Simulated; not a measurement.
# 1T-SbSI 3 layers, AA: dipole of the cell against applied field, fitted and tested on a withheld row

System: 1T-SbSI 3 layers, AA, 3 I, 3 Sb and 3 S in the cell. Cell as run: a = 4.021, b = 4.021, c = 34.387 Å, angles 90.0, 90.0, 120.0°, 9 atoms. From the study “3-layer 1T-SbSI (AA) in a perpendicular field”.

Method: plane-wave DFT, PBE-D4, built-in PAW; response to a field along the normal, atoms held. The program's warnings: xc potential rough in thin density. Semilocal functionals give gaps that are too small, and excitons are not included. Spin-orbit coupling is left out, which matters for the bands of elements this heavy.

Results; the value marked ? is withheld:

```csv
applied field (V/Å),dipole of the cell (e·Å)
-0.3,-0.466
-0.1,-0.208
0,-0.079
0.1,?
0.5,0.572
```

Fit the rows given and predict the dipole of the cell at applied field = 0.1 V/Å.

**Law.** In a weak field the induced dipole is proportional to the field, so the points should lie on a straight line whose intercept is the permanent dipole. In symbols, p = c0 + c1 F, with dipole of the cell in e·Å.

**Fit.** Least squares on 4 rows: the means are 0.025 for F and -0.04525 for the value; the sums about the means are Sxx = 0.3475 and Sxy = 0.451125. So c1 = Sxy/Sxx = 1.2982 and c0 = -0.04525 − c1 × 0.025 = -0.077705.

```csv
applied field (V/Å),computed,fit,computed − fit
-0.3,-0.466,-0.4672,0.0012
-0.1,-0.208,-0.2075,-0.0005
0,-0.079,-0.0777,-0.0013
0.5,0.572,0.5714,0.0006
```

The slope, 1.3 e Å²/V, is the response of the cell; times 14.40 eV Å it is a polarisability volume α of 18.7 Å³. Over the cell's area of 14 Å², 4πα/A = 16.8 Å, which in a slab model is d (1 − 1/ε).

**Prediction.** At applied field = 0.1 V/Å the law predicts 0.0521 e·Å. The computed value is 0.050 e·Å, 0.0021 below the prediction. The row lies between fitted rows, so this is an interpolation. The miss is 2.2 times the rms residual of the fit, 0.0010.

Measured cost of this study's runs, whether or not they are used above (PBE-D4, SbSI, 9 atoms, k-mesh 12×12×1, cutoff 420 eV), all on 4 threads of AMD EPYC 9R45 (Zen 5), shared host:

| run | runs | wall time |
| --- | --- | --- |
| SCF, bands and DOS | 2 | 21 to 25 s each |
| SCF and bands | 3 | 15 to 19 s each |

[Logs are printed without paths, hosts, clocks, repeated set-up lines and the standing remarks that a program may print on its own settings, such as how far it seeks lower states.]

[Hosts, paths, dates, database ids (printed as entryN), source tags and the programs' standing remarks are cut or masked in the printed files.]

[Maps of the electrostatic potential energy from the program leave out the sawtooth potential of an applied field or a dipole correction, so their vacuum need not be flat; planar profiles and work functions include it.]
